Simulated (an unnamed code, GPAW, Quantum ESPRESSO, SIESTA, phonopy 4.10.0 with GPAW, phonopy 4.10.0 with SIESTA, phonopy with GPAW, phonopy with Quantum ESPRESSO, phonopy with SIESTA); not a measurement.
# NaBe (Pm-3m): bases and programs for finite displacements, part 2 of 2

Aim: the phonons of NaBe (Pm-3m) from the forces of several programs and bases.

Quantum ESPRESSO 7.5; DFT PBE, scalar-relativistic, plane waves, JTH PAW pseudopotentials (first level; the others are named where they enter).

So far, highest frequency (cm⁻¹): step 5 (force constants by phonopy, Quantum ESPRESSO PBE (own cell)) 335; step 8 (force constants by phonopy, SIESTA PBE DZP (own cell)) 401.

The structure was built from a prototype and need not be the compound's stable phase.

## 9. The two compared: Quantum ESPRESSO PBE JTH PAW 50 (own cell) and SIESTA PBE DZP (own cell)

Modes are matched by rank at each shared wavevector, so modes of unlike symmetry can be paired where their order differs.

Numbers from this step:

```
root-mean-square difference             : 57.05 cm⁻¹
largest difference                      : 82.39 cm⁻¹
root-mean-square difference on the path : 54.7 cm⁻¹
largest difference on the path          : 119.8 cm⁻¹
```

The 12 of 21 modes that differ most. Frequencies side by side:

```csv
q (reciprocal lattice),mode,Quantum ESPRESSO PBE JTH PAW 50 (own cell) (cm⁻¹),SIESTA PBE DZP (own cell) (cm⁻¹)
0 0 0,4,305.1,387.5
0 0 0,5,305.1,387.5
0 0 0,6,305.1,387.5
-0.5 0 0,1,100.5,149.1
-0.5 0 0,4,192.9,252.7
-0.5 0 0,5,308.4,365.4
-0.5 0 0,6,308.4,365.4
-0.5 -0.5 0,1,-142.5,-206.1
-0.5 -0.5 0,2,-142.5,-206.1
-0.5 -0.5 0,4,259.7,340.6
-0.5 -0.5 0,5,259.7,340.6
-0.5 -0.5 0,6,335.2,401.1
```

Lines: Quantum ESPRESSO PBE JTH PAW 50 (own cell). Phonon branches along the path, in cm⁻¹:

| point | branch 1 | branch 2 | branch 3 | branch 4 | branch 5 | branch 6 |
| --- | --- | --- | --- | --- | --- | --- |
| Γ | 0 | 0 | 0 | 305 | 305 | 305 |
| halfway | 73 | 110 | 110 | 255 | 306 | 306 |
| X | 100 | 153 | 153 | 193 | 308 | 308 |
| halfway | -105 | 122 | 149 | 226 | 274 | 322 |
| M | -142 | -142 | 146 | 260 | 260 | 335 |
| halfway | -63 | 133 | 177 | 213 | 284 | 313 |
| Γ | 0 | 0 | 0 | 305 | 305 | 305 |
| halfway | 100 | 100 | 153 | 243 | 269 | 269 |
| R | 127 | 127 | 127 | 198 | 198 | 198 |
| halfway | -100 | 132 | 175 | 227 | 241 | 281 |
| X | 100 | 153 | 153 | 193 | 308 | 308 |
| R | 127 | 127 | 127 | 198 | 198 | 198 |
| halfway | -80 | -80 | 174 | 240 | 240 | 254 |
| M | -142 | -142 | 146 | 260 | 260 | 335 |

The same for SIESTA PBE DZP (own cell):

```
point  branch 1  branch 2  branch 3  branch 4  branch 5  branch 6
    Γ         0         0         0       388       388       388
    X       149       191       191       253       365       365
    M      -206      -206       190       341       341       401
    Γ         0         0         0       388       388       388
    R       141       141       141       237       237       237
    X       149       191       191       253       365       365
    R       141       141       141       237       237       237
    M      -206      -206       190       341       341       401
```

Differences on the mesh leave out the acoustic modes at Γ and count each listed wavevector once.

The largest difference on the solved modes is 82.4 cm⁻¹, 25 % of the first level's highest frequency, between 305 and 388 cm⁻¹ as paired by rank.

## 10. Forces on displaced supercells, GPAW PBE sz(dzp)

Atomic orbitals (sz(dzp)) on a grid make a smaller and less complete basis than plane waves.

This step: DFT PBE, scalar-relativistic, numerical atomic orbitals (sz(dzp)), GPAW PAW setups (GPAW 26.7.0).

forces.py

```python
import os
import numpy as np
from ase.io import read, write
from gpaw import GPAW, FermiDirac
from glob import glob
from ase.parallel import parprint, world

def calculator(label):
    return GPAW(mode='lcao', basis='sz(dzp)', h=0.14, xc='PBE', kpts={'size': (5, 5, 5), 'gamma': True},
                occupations=FermiDirac(0.1), convergence={'density': 1e-7}, maxiter=200, txt=label + '.txt')

forces = []
for name in sorted(glob('POSCAR-*')):
    atoms = read(name, format='vasp')
    atoms.calc = calculator(name.replace('POSCAR', 'disp'))
    forces.append(atoms.get_forces())
    parprint(name, 'energy', round(atoms.get_potential_energy(), 6), 'eV  largest force', round(float(abs(forces[-1]).max()), 5), 'eV/A', flush=True)
if world.rank == 0:
    np.save('forces.npy', np.array(forces))
```

POSCAR

```
Be Na
 1.0000000000000000
     3.3894103999999992    0.0000000000000000    0.0000000000000000
     0.0000000000000000    3.3894103999999992    0.0000000000000000
     0.0000000000000000    0.0000000000000000    3.3894103999999992
 Be  Na 
   1   1
Direct
  0.0000000000000000  0.0000000000000000  0.0000000000000000
  0.5000000000000000  0.5000000000000000  0.5000000000000000
```

displace.py

```python
import phonopy
from phonopy.interface.calculator import read_crystal_structure, write_supercells_with_displacements

cell, info = read_crystal_structure('POSCAR', interface_mode='vasp')
ph = phonopy.Phonopy(cell, supercell_matrix=[2, 2, 2], primitive_matrix='P')
ph.generate_displacements(distance=0.03)
write_supercells_with_displacements('vasp', ph.supercell, ph.supercells_with_displacements)
ph.save('phonopy_disp.yaml')
print(len(ph.supercells_with_displacements), 'displaced supercells of', len(ph.supercell), 'atoms')
```

On the command line:

```sh
python displace.py
mpirun -n 4 gpaw python forces.py
```

Numbers from this step:

```yaml
net_force_left_over_by_displaced_cell: 6.50e-4, 3.20e-4 eV/Å
```

The largest force components lie between 0.072 and 0.080 eV/Å.

## 11. From forces to phonons, GPAW PBE sz(dzp)

phonons.py

```python
import numpy as np
import phonopy

ph = phonopy.load('phonopy_disp.yaml', produce_fc=False, is_nac=False)
f = np.load('forces.npy')
ph.forces = f - f.mean(axis=1, keepdims=True)
ph.produce_force_constants()
ph.symmetrize_force_constants()
ph.run_mesh([2, 2, 2], is_gamma_center=True)
for q, w, x in zip(ph.mesh.qpoints, ph.mesh.weights, ph.mesh.frequencies):
    print('q', np.round(q, 4), 'weight', w, 'THz', np.round(x, 3))
ph.run_mesh([15, 15, 15], is_gamma_center=True)
ph.run_thermal_properties(temperatures=[100, 300], cutoff_frequency=0.05)
for t, F, S, C in zip(*ph.thermal_properties.thermal_properties):
    print(f'T {t:.0f} K  F {F:.3f} kJ/mol  S {S:.3f} J/K/mol  Cv {C:.3f} J/K/mol')
```

On the command line:

```sh
python phonons.py
```

Numbers from this step:

```yaml
share_of_modes_beyond_3i_cm_minus1_on_the_dense_interpolated_mesh: 0
mean_frequency: 210.7 cm⁻¹
debye_temperature_second_moment: 423 K
logarithmic_mean_frequency: 190.1 cm⁻¹
lowest_frequency_on_the_path: 0 cm⁻¹
highest_optical_zone_centre_mode_no_lo_to_term: 288.3 cm⁻¹
lowest_optical_zone_centre_mode: 288.3 cm⁻¹
lowest_mode_on_the_q_mesh_acoustic_ones_at_the_zone_centre_apart: 90.5 cm⁻¹
zero_point_energy_per_atom: 39.18 meV
heat_capacity_at_300_k: 22.67 J/(mol atoms K)
vibrational_entropy_at_300_k: 28.45 J/(mol atoms K)
```

No LO-TO term; unit eigenvectors of the mass-weighted matrix. Modes at Γ, with each element's share of the kinetic energy:

```
mode  frequency (cm⁻¹)  symmetry  Be %  Na %
   1               0.0       T1u    28    72
   2               0.0       T1u    28    72
   3               0.0       T1u    28    72
   4             288.3       T1u    72    28
   5             288.3       T1u    72    28
   6             288.3       T1u    72    28
```

Frequencies (cm⁻¹) at each irreducible wavevector; negative means imaginary. Frequencies by wavevector:

```csv
q (fractions),star,mode 1,mode 2,mode 3,mode 4,mode 5,mode 6
0 0 0,1,0,0,0,288.3,288.3,288.3
-0.5 0 0,3,142.3,142.3,212,250.9,250.9,268.1
-0.5 -0.5 0,3,90.5,90.5,131.3,262,336.2,336.2
-0.5 -0.5 -0.5,1,191.4,191.4,191.4,312,312,312
```

The highest mode goes from 335.2 cm⁻¹ in the first level to 336.2 cm⁻¹ in the same cell. The imaginary modes of the first level are gone.

## 12. Side by side: Quantum ESPRESSO PBE JTH PAW 50 (own cell) and GPAW PBE sz(dzp)

Modes are paired by rank here, not by symmetry.

Numbers from this step:

- root-mean-square difference: 92.72 cm⁻¹
- largest difference: 233 cm⁻¹
- root-mean-square difference on the path: 84.4 cm⁻¹
- largest difference on the path: 238.8 cm⁻¹

The 12 of 21 modes that differ most. Frequencies side by side:

```csv
q (reciprocal lattice),mode,Quantum ESPRESSO PBE JTH PAW 50 (own cell) (cm⁻¹),GPAW PBE sz(dzp) (cm⁻¹)
-0.5 0 0,3,152.7,212
-0.5 0 0,4,192.9,250.9
-0.5 0 0,5,308.4,250.9
-0.5 -0.5 0,1,-142.5,90.5
-0.5 -0.5 0,2,-142.5,90.5
-0.5 -0.5 0,5,259.7,336.2
-0.5 -0.5 -0.5,1,127.3,191.4
-0.5 -0.5 -0.5,2,127.3,191.4
-0.5 -0.5 -0.5,3,127.3,191.4
-0.5 -0.5 -0.5,4,197.9,312
-0.5 -0.5 -0.5,5,197.9,312
-0.5 -0.5 -0.5,6,197.9,312
```

Lines: Quantum ESPRESSO PBE JTH PAW 50 (own cell). The phonon branches at the labelled points (cm⁻¹):

```csv
point,branch 1,branch 2,branch 3,branch 4,branch 5,branch 6
Γ,0,0,0,305,305,305
halfway,73,110,110,255,306,306
X,100,153,153,193,308,308
halfway,-105,122,149,226,274,322
M,-142,-142,146,260,260,335
halfway,-63,133,177,213,284,313
Γ,0,0,0,305,305,305
halfway,100,100,153,243,269,269
R,127,127,127,198,198,198
halfway,-100,132,175,227,241,281
X,100,153,153,193,308,308
R,127,127,127,198,198,198
halfway,-80,-80,174,240,240,254
M,-142,-142,146,260,260,335
```

The same for GPAW PBE sz(dzp):

```csv
point,branch 1,branch 2,branch 3,branch 4,branch 5,branch 6
Γ,0,0,0,288,288,288
X,142,142,212,251,251,268
M,90,90,131,262,336,336
Γ,0,0,0,288,288,288
R,191,191,191,312,312,312
X,142,142,212,251,251,268
R,191,191,191,312,312,312
M,90,90,131,262,336,336
```

Differences on the mesh leave out the acoustic modes at Γ and count each listed wavevector once.

The largest difference on the solved modes is 233.0 cm⁻¹, 70 % of the first level's highest frequency, between 142i and 90 cm⁻¹ as paired by rank.

## 13. All levels side by side

Results are set side by side.

No LO-TO term in any row. Ladder, by row:

```
                                     level  volume (Å³/atom)  highest (cm⁻¹)  mean of the real modes (cm⁻¹)  deepest imaginary point, path included (cm⁻¹; 0: none)  zero-point energy (eV/cell)  supercell
Quantum ESPRESSO PBE JTH PAW 50 (own cell)             19.47           335.2                          206.9                                                  -142.5                            –      2x2x2
                 SIESTA PBE DZP (own cell)             16.66           401.1                            265                                                  -206.1                            –      2x2x2
                          GPAW PBE sz(dzp)             19.47           336.2                          210.7                                                       0                      0.07836      2x2x2
```

The highest mode spans 335.2 to 401.1 cm⁻¹ over the rows.

## 14. Results

```yaml
space_group_after_relaxation: Pm-3m
highest_optical_zone_centre_mode_no_lo_to_term_first_level: 305.1 cm⁻¹
lowest_mode_on_the_q_mesh_acoustic_ones_at_the_zone_centre_apart_first_level: -142.5 cm⁻¹
highest_frequency_quantum_espresso_pbe_jth_paw_50_own_cell: 335.2 cm⁻¹
highest_frequency_siesta_pbe_dzp_own_cell: 401.1 cm⁻¹
highest_frequency_gpaw_pbe_sz_dzp: 336.2 cm⁻¹
```

What this shows: In the first level's cell, GPAW PBE sz(dzp) misses Quantum ESPRESSO PBE JTH PAW 50 by 28 % of its highest frequency (root mean square). Each in its own relaxed cell, SIESTA PBE DZP misses Quantum ESPRESSO PBE JTH PAW 50 by 17 % of its highest frequency (root mean square). With Quantum ESPRESSO PBE, NaBe is unstable, with a mode at 142i cm⁻¹, and its spectrum reaches 335 cm⁻¹. SIESTA PBE DZP (own cell) and GPAW PBE sz(dzp) stand 34 % apart by the same measure. Imaginary modes count as negative numbers here; near zero a small change of the force constants moves a frequency far, so these shares overstate differences in soft modes and another measure could rank the levels otherwise. Where modes are paired by rank, a crossing of modes can hide larger changes than these shares show. These are harmonic frequencies at zero temperature: anharmonic shifts and linewidths and thermal expansion are left out. In a metal the frequencies hang on the k mesh and the smearing, most of all near Kohn anomalies. The runs are without spin polarisation, although the cell has an odd electron count or an open d or f shell, so a magnetic state was not tested. The q mesh stands for a supercell only 6.8 Å across, so branches between the solved wavevectors are rough. The structure is a hypothetical one, built on a prototype. The electrons are smeared by 0.1 eV in the forces, which acts like an electron temperature; in a metal or semimetal, modes can move by several per cent with it and with the k mesh.

[Host names and launcher messages were left out of these logs when they were recorded.]

[Logs are printed without paths, hosts, clocks, repeated set-up lines and the standing remarks that a program may print on its own settings, such as how far it seeks lower states.]

[Hosts, paths, dates, database ids (printed as entryN), source tags and the programs' standing remarks are cut or masked in the printed files.]
